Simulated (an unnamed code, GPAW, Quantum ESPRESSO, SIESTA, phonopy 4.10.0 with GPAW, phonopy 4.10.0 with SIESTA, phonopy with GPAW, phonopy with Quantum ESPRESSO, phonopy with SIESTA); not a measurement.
# CaSc3 (Pm-3m): modes at Γ in several programs, part 2 of 2

Is this structure of CaSc3 (Pm-3m) stable at the zone centre, and do the programs agree?

Quantum ESPRESSO 7.5; DFT LDA, plane waves, GBRV ultrasoft pseudopotentials (first level; the others are named where they enter).

So far, highest optical zone-centre mode (no LO-TO term) (cm⁻¹): step 5 (from forces to phonons, Quantum ESPRESSO LDA (own cell)) 220.

The structure was built from a prototype and need not be the compound's stable phase.

### 8. From forces to phonons, GPAW LDA (own cell)

Level of this step: DFT LDA, scalar-relativistic, plane waves, GPAW PAW setups (phonopy 4.10.0 with GPAW).

phonons.py

```python
import numpy as np
import phonopy

ph = phonopy.load('phonopy_disp.yaml', produce_fc=False, is_nac=False)
f = np.load('forces.npy')
ph.forces = f - f.mean(axis=1, keepdims=True)
ph.produce_force_constants()
ph.symmetrize_force_constants()
ph.run_qpoints([[0, 0, 0]])
print('THz', np.round(ph.qpoints.frequencies[0], 3))
ph.set_irreps([0, 0, 0], degeneracy_tolerance=0.05)
ph.show_irreps()
```

Started as:

```
$ python phonons.py
```

The program printed:

```text
THz [-0.    -0.     0.     4.973  4.973  4.973  5.602  5.602  5.602  6.602
  6.602  6.602]

-------------------------------
  Irreducible representations
-------------------------------
q-point: [0. 0. 0.]
Point group: m-3m
Point group at q-point: m-3m

Original rotation matrices:

     1         2         3         4         5         6
 --------  --------  --------  --------  --------  --------
  1  0  0  -1  0  0   0 -1  0   0  1  0  -1  0  0   1  0  0
  0  1  0   0 -1  0   1  0  0  -1  0  0   0 -1  0   0  1  0
  0  0  1   0  0 -1   0  0  1   0  0 -1   0  0  1   0  0 -1

     7         8         9        10        11        12
 --------  --------  --------  --------  --------  --------
  0  1  0   0 -1  0   1  0  0  -1  0  0   0 -1  0   0  1  0
 -1  0  0   1  0  0   0 -1  0   0  1  0  -1  0  0   1  0  0
  0  0  1   0  0 -1   0  0 -1   0  0  1   0  0 -1   0  0  1

    13        14        15        16        17        18
 --------  --------  --------  --------  --------  --------
 -1  0  0   1  0  0   0  1  0   0 -1  0   0  0  1   0  0 -1
  0  1  0   0 -1  0   1  0  0  -1  0  0   1  0  0  -1  0  0
  0  0 -1   0  0  1   0  0 -1   0  0  1   0  1  0   0 -1  0

    19        20        21        22        23        24
 --------  --------  --------  --------  --------  --------
  0  0  1   0  0 -1   0  0  1   0  0 -1   0  0  1   0  0 -1
  0 -1  0   0  1  0  -1  0  0   1  0  0   0  1  0   0 -1  0
  1  0  0  -1  0  0   0 -1  0   0  1  0  -1  0  0   1  0  0

    25        26        27        28        29        30
 --------  --------  --------  --------  --------  --------
  0  0 -1   0  0  1   0  0 -1   0  0  1   0  0 -1   0  0  1
  1  0  0  -1  0  0   0 -1  0   0  1  0  -1  0  0   1  0  0
  0 -1  0   0  1  0  -1  0  0   1  0  0   0  1  0   0 -1  0

    31        32        33        34        35        36
 --------  --------  --------  --------  --------  --------
  0  0 -1   0  0  1   0  1  0   0 -1  0   1  0  0  -1  0  0
[...]
37        38        39        40        41        42
 --------  --------  --------  --------  --------  --------
[...]
43        44        45        46        47        48
 --------  --------  --------  --------  --------  --------
[...]
Transformation matrix:

 1.000  0.000  0.000
 0.000  1.000  0.000
 0.000  0.000  1.000

Rotation matrices after transformation matrix:

     E         i        C4        S4       C4^2       sgh
 --------  --------  --------  --------  --------  --------
[...]
C4        S4       C4^2       sgh       C2        sgd
 --------  --------  --------  --------  --------  --------
[...]
C4^2       sgh       C2        sgd       C3        S6
 --------  --------  --------  --------  --------  --------
[...]
C2        sgd       C3        S6        C4        S4
 --------  --------  --------  --------  --------  --------
[...]
C3        S6        C2        sgd       C3        S6
 --------  --------  --------  --------  --------  --------
[...]
C4        S4        C3        S6        C4        S4
 --------  --------  --------  --------  --------  --------
[...]
0  1  0   0 -1  0   0  0  1   0  0 -1   0  0  1   0  0 -1
  1  0  0  -1  0  0   1  0  0  -1  0  0   0 -1  0   0  1  0

    C3        S6        C2        sgd       C3        S6
 --------  --------  --------  --------  --------  --------
  0 -1  0   0  1  0  -1  0  0   1  0  0   0 -1  0   0  1  0
  0  0  1   0  0 -1   0  0  1   0  0 -1   0  0 -1   0  0  1
 -1  0  0   1  0  0   0  1  0   0 -1  0   1  0  0  -1  0  0

    C2        sgd       C3        S6        C4        S4
 --------  --------  --------  --------  --------  --------
 -1  0  0   1  0  0   0  1  0   0 -1  0   1  0  0  -1  0  0
  0  0 -1   0  0  1   0  0 -1   0  0  1   0  0 -1   0  0  1
  0 -1  0   0  1  0  -1  0  0   1  0  0   0  1  0   0 -1  0

Character table:

  1 (  -0.000): T1u
    ( 3,   0.0) ( 3, 180.0) ( 1,   0.0) ( 1, 180.0) ( 1, 180.0) ( 1,   0.0)
    ( 1,   0.0) ( 1, 180.0) ( 1, 180.0) ( 1,   0.0) ( 1, 180.0) ( 1,   0.0)
    ( 1, 180.0) ( 1,   0.0) ( 1, 180.0) ( 1,   0.0) ( 0,   0.0) ( 0,   0.0)
    ( 1, 180.0) ( 1,   0.0) ( 0,   0.0) ( 0,   0.0) ( 1,   0.0) ( 1, 180.0)
    ( 0,   0.0) ( 0,   0.0) ( 1, 180.0) ( 1,   0.0) ( 0,   0.0) ( 0,   0.0)
    ( 1,   0.0) ( 1, 180.0) ( 0,   0.0) ( 0,   0.0) ( 1,   0.0) ( 1, 180.0)
    ( 0,   0.0) ( 0,   0.0) ( 1, 180.0) ( 1,   0.0) ( 0,   0.0) ( 0,   0.0)
    ( 1, 180.0) ( 1,   0.0) ( 0,   0.0) ( 0,   0.0) ( 1,   0.0) ( 1, 180.0)

  4 (   4.973): T1u
    ( 3,   0.0) ( 3, 180.0) ( 1,   0.0) ( 1, 180.0) ( 1, 180.0) ( 1,   0.0)
    ( 1,   0.0) ( 1, 180.0) ( 1, 180.0) ( 1,   0.0) ( 1, 180.0) ( 1,   0.0)
    ( 1, 180.0) ( 1,   0.0) ( 1, 180.0) ( 1,   0.0) ( 0,   0.0) ( 0,   0.0)
    ( 1, 180.0) ( 1,   0.0) ( 0,   0.0) ( 0,   0.0) ( 1,   0.0) ( 1, 180.0)
    ( 0,   0.0) ( 0,   0.0) ( 1, 180.0) ( 1,   0.0) ( 0,   0.0) ( 0,   0.0)
    ( 1,   0.0) ( 1, 180.0) ( 0,   0.0) ( 0,   0.0) ( 1,   0.0) ( 1, 180.0)
    ( 0,   0.0) ( 0,   0.0) ( 1, 180.0) ( 1,   0.0) ( 0,   0.0) ( 0,   0.0)
    ( 1, 180.0) ( 1,   0.0) ( 0,   0.0) ( 0,   0.0) ( 1,   0.0) ( 1, 180.0)

  7 (   5.602): T2u
[...]
10 (   6.602): T1u
    ( 3,   0.0) ( 3, 180.0) ( 1,   0.0) ( 1, 180.0) ( 1, 180.0) ( 1,   0.0)
    ( 1,   0.0) ( 1, 180.0) ( 1, 180.0) ( 1,   0.0) ( 1, 180.0) ( 1,   0.0)
    ( 1, 180.0) ( 1,   0.0) ( 1, 180.0) ( 1,   0.0) ( 0,   0.0) ( 0,   0.0)
    ( 1, 180.0) ( 1,   0.0) ( 0,   0.0) ( 0,   0.0) ( 1,   0.0) ( 1, 180.0)
    ( 0,   0.0) ( 0,   0.0) ( 1, 180.0) ( 1,   0.0) ( 0,   0.0) ( 0,   0.0)
    ( 1,   0.0) ( 1, 180.0) ( 0,   0.0) ( 0,   0.0) ( 1,   0.0) ( 1, 180.0)
    ( 0,   0.0) ( 0,   0.0) ( 1, 180.0) ( 1,   0.0) ( 0,   0.0) ( 0,   0.0)
    ( 1, 180.0) ( 1,   0.0) ( 0,   0.0) ( 0,   0.0) ( 1,   0.0) ( 1, 180.0)
```

Worked out from the results:

| Quantity | Value |
| --- | --- |
| highest optical zone-centre mode (no LO-TO term) | 220.2 cm⁻¹ |
| lowest optical zone-centre mode | 165.9 cm⁻¹ |

No LO-TO term; unit eigenvectors of the mass-weighted matrix. Modes at Γ, with each element's share of the kinetic energy:

```csv
mode,frequency (cm⁻¹),symmetry,Ca %,Sc %
1,0.0,T1u,23,77
2,0.0,T1u,23,77
3,0.0,T1u,23,77
4,165.9,T1u,20,80
5,165.9,T1u,20,80
6,165.9,T1u,20,80
7,186.9,T2u,0,100
8,186.9,T2u,0,100
9,186.9,T2u,0,100
10,220.2,T1u,57,43
11,220.2,T1u,57,43
12,220.2,T1u,57,43
```

The highest optical mode goes from 220.4 cm⁻¹ in the first level to 220.2 cm⁻¹, in a cell 0.5 % larger.

### 9. The two compared: Quantum ESPRESSO LDA GBRV ultrasoft 40 (own cell) and GPAW LDA 500 (own cell)

Modes are matched by rank at each shared wavevector, so modes of unlike symmetry can be paired where their order differs.

Worked out from the results:

```yaml
root_mean_square_difference: 0.78 cm⁻¹
largest_difference: 1.32 cm⁻¹
```

Mode numbers are those of the first run; the acoustic modes at Γ are left out. Frequencies side by side, by row:

```csv
q (reciprocal lattice),mode,Quantum ESPRESSO LDA GBRV ultrasoft 40 (own cell) (cm⁻¹),GPAW LDA 500 (own cell) (cm⁻¹)
0 0 0,4,167.2,165.9
0 0 0,5,167.2,165.9
0 0 0,6,167.2,165.9
0 0 0,7,187.1,186.9
0 0 0,8,187.1,186.9
0 0 0,9,187.1,186.9
0 0 0,10,220.4,220.2
0 0 0,11,220.4,220.2
0 0 0,12,220.4,220.2
```

The largest difference on the solved modes is 1.32 cm⁻¹, 0.60 % of the first level's highest frequency.

### 10. Forces on displaced atoms, GPAW LDA dzp

Atomic orbitals (dzp) on a grid make a smaller and less complete basis than plane waves.

This step: DFT LDA, scalar-relativistic, numerical atomic orbitals (dzp), GPAW PAW setups (GPAW 26.7.0).

forces.py

```python
import os
import numpy as np
from ase.io import read, write
from gpaw import GPAW, FermiDirac
from glob import glob
from ase.parallel import parprint, world

def calculator(label):
    return GPAW(mode='lcao', basis='dzp', h=0.14, xc='LDA', kpts={'size': (10, 10, 10), 'gamma': True},
                occupations=FermiDirac(0.1), convergence={'density': 1e-7}, maxiter=200, txt=label + '.txt')

forces = []
for name in sorted(glob('POSCAR-*')):
    atoms = read(name, format='vasp')
    atoms.calc = calculator(name.replace('POSCAR', 'disp'))
    forces.append(atoms.get_forces())
    parprint(name, 'energy', round(atoms.get_potential_energy(), 6), 'eV  largest force', round(float(abs(forces[-1]).max()), 5), 'eV/A', flush=True)
if world.rank == 0:
    np.save('forces.npy', np.array(forces))
```

POSCAR

```
Ca Sc
 1.0000000000000000
     4.6508074999999982    0.0000000000000000    0.0000000000000000
     0.0000000000000000    4.6508074999999982    0.0000000000000000
     0.0000000000000000    0.0000000000000000    4.6508074999999982
 Ca  Sc 
   1   3
Direct
  0.0000000000000000  0.0000000000000000  0.0000000000000000
  0.0000000000000000  0.5000000000000000  0.5000000000000000
  0.5000000000000000  0.0000000000000000  0.5000000000000000
  0.5000000000000000  0.5000000000000000  0.0000000000000000
```

displace.py

```python
import phonopy
from phonopy.interface.calculator import read_crystal_structure, write_supercells_with_displacements

cell, info = read_crystal_structure('POSCAR', interface_mode='vasp')
ph = phonopy.Phonopy(cell, supercell_matrix=[1, 1, 1], primitive_matrix='P')
ph.generate_displacements(distance=0.03)
write_supercells_with_displacements('vasp', ph.supercell, ph.supercells_with_displacements)
ph.save('phonopy_disp.yaml')
print(len(ph.supercells_with_displacements), 'displaced supercells of', len(ph.supercell), 'atoms')
```

Started as:

```
$ python displace.py
$ mpirun -n 4 gpaw python forces.py
```

The program printed:

```text

```

The run was cut off at its time limit.

The time allotted to this level ran out, so this level gives no phonons.

### 11. Displaced cells, SIESTA LDA DZP

Strictly confined atomic orbitals (DZP) keep the basis small; forces then carry an error of the basis and a ripple from the real-space grid.

This step: DFT LDA, numerical atomic orbitals (DZP), PseudoDojo norm-conserving pseudopotentials converted to PSML (SIESTA 5.4.2).

forces.py

```python
import os
import numpy as np
from ase.io import read, write
from ase.units import Rydberg
from ase.calculators.siesta import Siesta
from ase.calculators.siesta.parameters import Species
from glob import glob

def calculator(label):
    return Siesta(label='siesta', directory=label, command='mpirun -n 4 siesta < PREFIX.fdf > PREFIX.out', xc='PW92', basis_set='DZP',
                  energy_shift=0.005 * Rydberg, mesh_cutoff=800 * Rydberg, spin='non-polarized', pseudo_path=os.path.abspath('pseudo'), symlink_pseudos=True,
                  species=[Species(symbol=e, basis_set='DZP', pseudopotential=e + '.psml') for e in ['Ca', 'Sc']],
                  fdf_arguments={'kgrid.MonkhorstPack': ['10 0 0 0.0', '0 10 0 0.0', '0 0 10 0.0'], 'SCF.DM.Tolerance': 1e-6, 'MaxSCFIterations': 200, 'SCF.MustConverge': True,
                                 'ElectronicTemperature': '0.1 eV', 'SCF.Mixer.Weight': 0.2, 'SCF.Mixer.History': 8, 'Diag.ParallelOverK': True,
                                 'Grid.CellSampling': ['0.5 0.5 0.0', '0.5 0.0 0.5', '0.0 0.5 0.5']})

forces = []
for name in sorted(glob('POSCAR-*')):
    atoms = read(name, format='vasp')
    atoms.calc = calculator(name.replace('POSCAR', 'disp'))
    forces.append(atoms.get_forces())
    print(name, 'energy', round(atoms.get_potential_energy(), 6), 'eV  largest force', round(float(abs(forces[-1]).max()), 5), 'eV/A', flush=True)
np.save('forces.npy', np.array(forces))
```

POSCAR is that of step 10.

displace.py is that of step 10.

Started as:

```
$ python displace.py
$ python forces.py
```

The program printed:

```text
POSCAR-001 energy -4996.295865 eV  largest force 0.20424 eV/A
POSCAR-002 energy -4996.296937 eV  largest force 0.11476 eV/A
```

Worked out from the results:

| Item | Value |
| --- | --- |
| net force left over, by displaced cell | 1.00e-5, 9.00e-5 eV/Å |

The largest force components lie between 0.11 and 0.20 eV/Å.

### 12. Force constants by phonopy, SIESTA LDA DZP

phonons.py is that of step 8.

Started as:

```
$ python phonons.py
```

The program printed:

```text
THz [0.    0.    0.    4.782 4.782 4.782 5.824 5.824 5.824 7.808 7.808 7.808]

-------------------------------
  Irreducible representations
-------------------------------
q-point: [0. 0. 0.]
Point group: m-3m
Point group at q-point: m-3m

Original rotation matrices:

     1         2         3         4         5         6
 --------  --------  --------  --------  --------  --------
  1  0  0  -1  0  0   0 -1  0   0  1  0  -1  0  0   1  0  0
  0  1  0   0 -1  0   1  0  0  -1  0  0   0 -1  0   0  1  0
  0  0  1   0  0 -1   0  0  1   0  0 -1   0  0  1   0  0 -1

     7         8         9        10        11        12
 --------  --------  --------  --------  --------  --------
[...]
13        14        15        16        17        18
 --------  --------  --------  --------  --------  --------
[...]
37        38        39        40        41        42
[...]
43        44        45        46        47        48
[...]
Transformation matrix:

 1.000  0.000  0.000
 0.000  1.000  0.000
 0.000  0.000  1.000

[...]
C4^2       sgh       C2        sgd       C3        S6
[...]
C2        sgd       C3        S6        C4        S4
[...]
C3        S6        C2        sgd       C3        S6
[...]
C4        S4        C3        S6        C4        S4
[...]
C3        S6        C2        sgd       C3        S6
 --------  --------  --------  --------  --------  --------
[...]
C2        sgd       C3        S6        C4        S4
 --------  --------  --------  --------  --------  --------
[...]
0  0 -1   0  0  1   0  0 -1   0  0  1   0  0 -1   0  0  1
  0 -1  0   0  1  0  -1  0  0   1  0  0   0  1  0   0 -1  0

Character table:

  1 (  -0.000): T1u
    ( 3,   0.0) ( 3, 180.0) ( 1,   0.0) ( 1, 180.0) ( 1, 180.0) ( 1,   0.0)
    ( 1,   0.0) ( 1, 180.0) ( 1, 180.0) ( 1,   0.0) ( 1, 180.0) ( 1,   0.0)
    ( 1, 180.0) ( 1,   0.0) ( 1, 180.0) ( 1,   0.0) ( 0,   0.0) ( 0,   0.0)
[...]
4 (   4.782): T1u
[...]
7 (   5.824): T2u
[...]
10 (   7.808): T1u
[...]
( 0,   0.0) ( 0,   0.0) ( 1, 180.0) ( 1,   0.0) ( 0,   0.0) ( 0,   0.0)
    ( 1, 180.0) ( 1,   0.0) ( 0,   0.0) ( 0,   0.0) ( 1,   0.0) ( 1, 180.0)
```

Worked out from the results:

```
highest optical zone-centre mode (no LO-TO term) : 260.4 cm⁻¹
lowest optical zone-centre mode                  : 159.5 cm⁻¹
```

No LO-TO term; unit eigenvectors of the mass-weighted matrix. Modes at Γ, with each element's share of the kinetic energy:

```csv
mode,frequency (cm⁻¹),symmetry,Ca %,Sc %
1,0.0,T1u,23,77
2,0.0,T1u,23,77
3,0.0,T1u,23,77
4,159.5,T1u,14,86
5,159.5,T1u,14,86
6,159.5,T1u,14,86
7,194.3,T2u,0,100
8,194.3,T2u,0,100
9,194.3,T2u,0,100
10,260.4,T1u,63,37
11,260.4,T1u,63,37
12,260.4,T1u,63,37
```

Displacements in mode 4 (159.5 cm⁻¹), the largest set to 1:
```
Ca1 -0.08 -0.03 -0.47
Sc2  0.16 -0.02 -0.29
Sc3 -0.05  0.06 -0.29
Sc4 -0.05 -0.02  1.00
```

Displacements in mode 10 (260.4 cm⁻¹), the largest set to 1:
```
Ca1  0.00  0.01  1.00
Sc2  0.00 -0.01 -0.51
Sc3  0.00  0.00 -0.51
Sc4  0.00 -0.01  0.12
```

The highest optical mode goes from 220 cm⁻¹ in the first level to 260 cm⁻¹ in the same cell.

### 13. The two compared: Quantum ESPRESSO LDA GBRV ultrasoft 40 (own cell) and SIESTA LDA DZP

Numbers from this step:

```yaml
root_mean_square_difference: 23.91 cm⁻¹
largest_difference: 40.05 cm⁻¹
```

Optical modes, paired by symmetry label. Frequencies side by side, by row:

```csv
q (reciprocal lattice),mode,Quantum ESPRESSO LDA GBRV ultrasoft 40 (own cell) (cm⁻¹),SIESTA LDA DZP (cm⁻¹)
0 0 0,4,167.2,159.5
0 0 0,5,167.2,159.5
0 0 0,6,167.2,159.5
0 0 0,7,187.1,194.3
0 0 0,8,187.1,194.3
0 0 0,9,187.1,194.3
0 0 0,10,220.4,260.4
0 0 0,11,220.4,260.4
0 0 0,12,220.4,260.4
```

The largest difference on the solved modes is 40.0 cm⁻¹, 18 % of the first level's highest frequency, on a mode that goes from 220 to 260 cm⁻¹. With one functional a miss of this size is no scatter between programs: it points to the atomic-orbital basis or the pseudopotentials of the second run.

### 14. The ladder

Results are set side by side.

Optical modes at the zone centre, no LO-TO term. Levels:

```csv
level,volume (Å³/atom),highest (cm⁻¹),median (cm⁻¹),lowest optical (cm⁻¹),imaginary modes
Quantum ESPRESSO LDA GBRV ultrasoft 40 (own cell),25.15,220.4,187.1,167.2,0
GPAW LDA 500 (own cell),25.27,220.2,186.9,165.9,0
SIESTA LDA DZP,25.15,260.4,194.3,159.5,0
```

The highest mode spans 220.2 to 260.4 cm⁻¹ over the rows.

### 15. Summary of results

| Item | Value |
| --- | --- |
| space group after relaxation | Pm-3m |
| highest and lowest optical mode, Quantum ESPRESSO LDA GBRV ultrasoft 40 (own cell) | 220 and 167 cm⁻¹ |
| highest and lowest optical mode, GPAW LDA 500 (own cell) | 220 and 166 cm⁻¹ |
| highest and lowest optical mode, SIESTA LDA DZP | 260 and 160 cm⁻¹ |
| highest optical zone-centre mode (no LO-TO term) (first level) | 220.4 cm⁻¹ |

**Reading.** With Quantum ESPRESSO LDA the optical modes of CaSc3 at the zone centre run from 167 to 220 cm⁻¹, so it is stable at Γ. In the first level's cell, SIESTA LDA DZP misses Quantum ESPRESSO LDA GBRV ultrasoft 40 by 11 % of its highest frequency (root mean square). Each in its own relaxed cell, GPAW LDA 500 misses Quantum ESPRESSO LDA GBRV ultrasoft 40 by 0.35 % of its highest frequency (root mean square). GPAW LDA 500 (own cell) and SIESTA LDA DZP stand 11 % apart by the same measure. Where modes are paired by rank, a crossing of modes can hide larger changes than these shares show. No phonons were obtained from GPAW LDA dzp. No row of the table has an imaginary mode at the zone centre; other wavevectors were not solved. These are harmonic frequencies at zero temperature: anharmonic shifts and linewidths and thermal expansion are left out. In a metal the frequencies hang on the k mesh and the smearing, most of all near Kohn anomalies. The runs are without spin polarisation, although the cell has an odd electron count or an open d or f shell, so a magnetic state was not tested. The unnamed code's run uses PAW files made for PBE under another functional. The structure is a hypothetical one, built on a prototype. The electrons are smeared by 0.1 eV in the forces, which acts like an electron temperature; in a metal or semimetal, modes can move by several per cent with it and with the k mesh.

[Host names and launcher messages were left out of these logs when they were recorded.]

[Logs are printed without paths, hosts, clocks, repeated set-up lines and the standing remarks that a program may print on its own settings, such as how far it seeks lower states.]

[Hosts, paths, dates, database ids (printed as entryN), source tags and the programs' standing remarks are cut or masked in the printed files.]
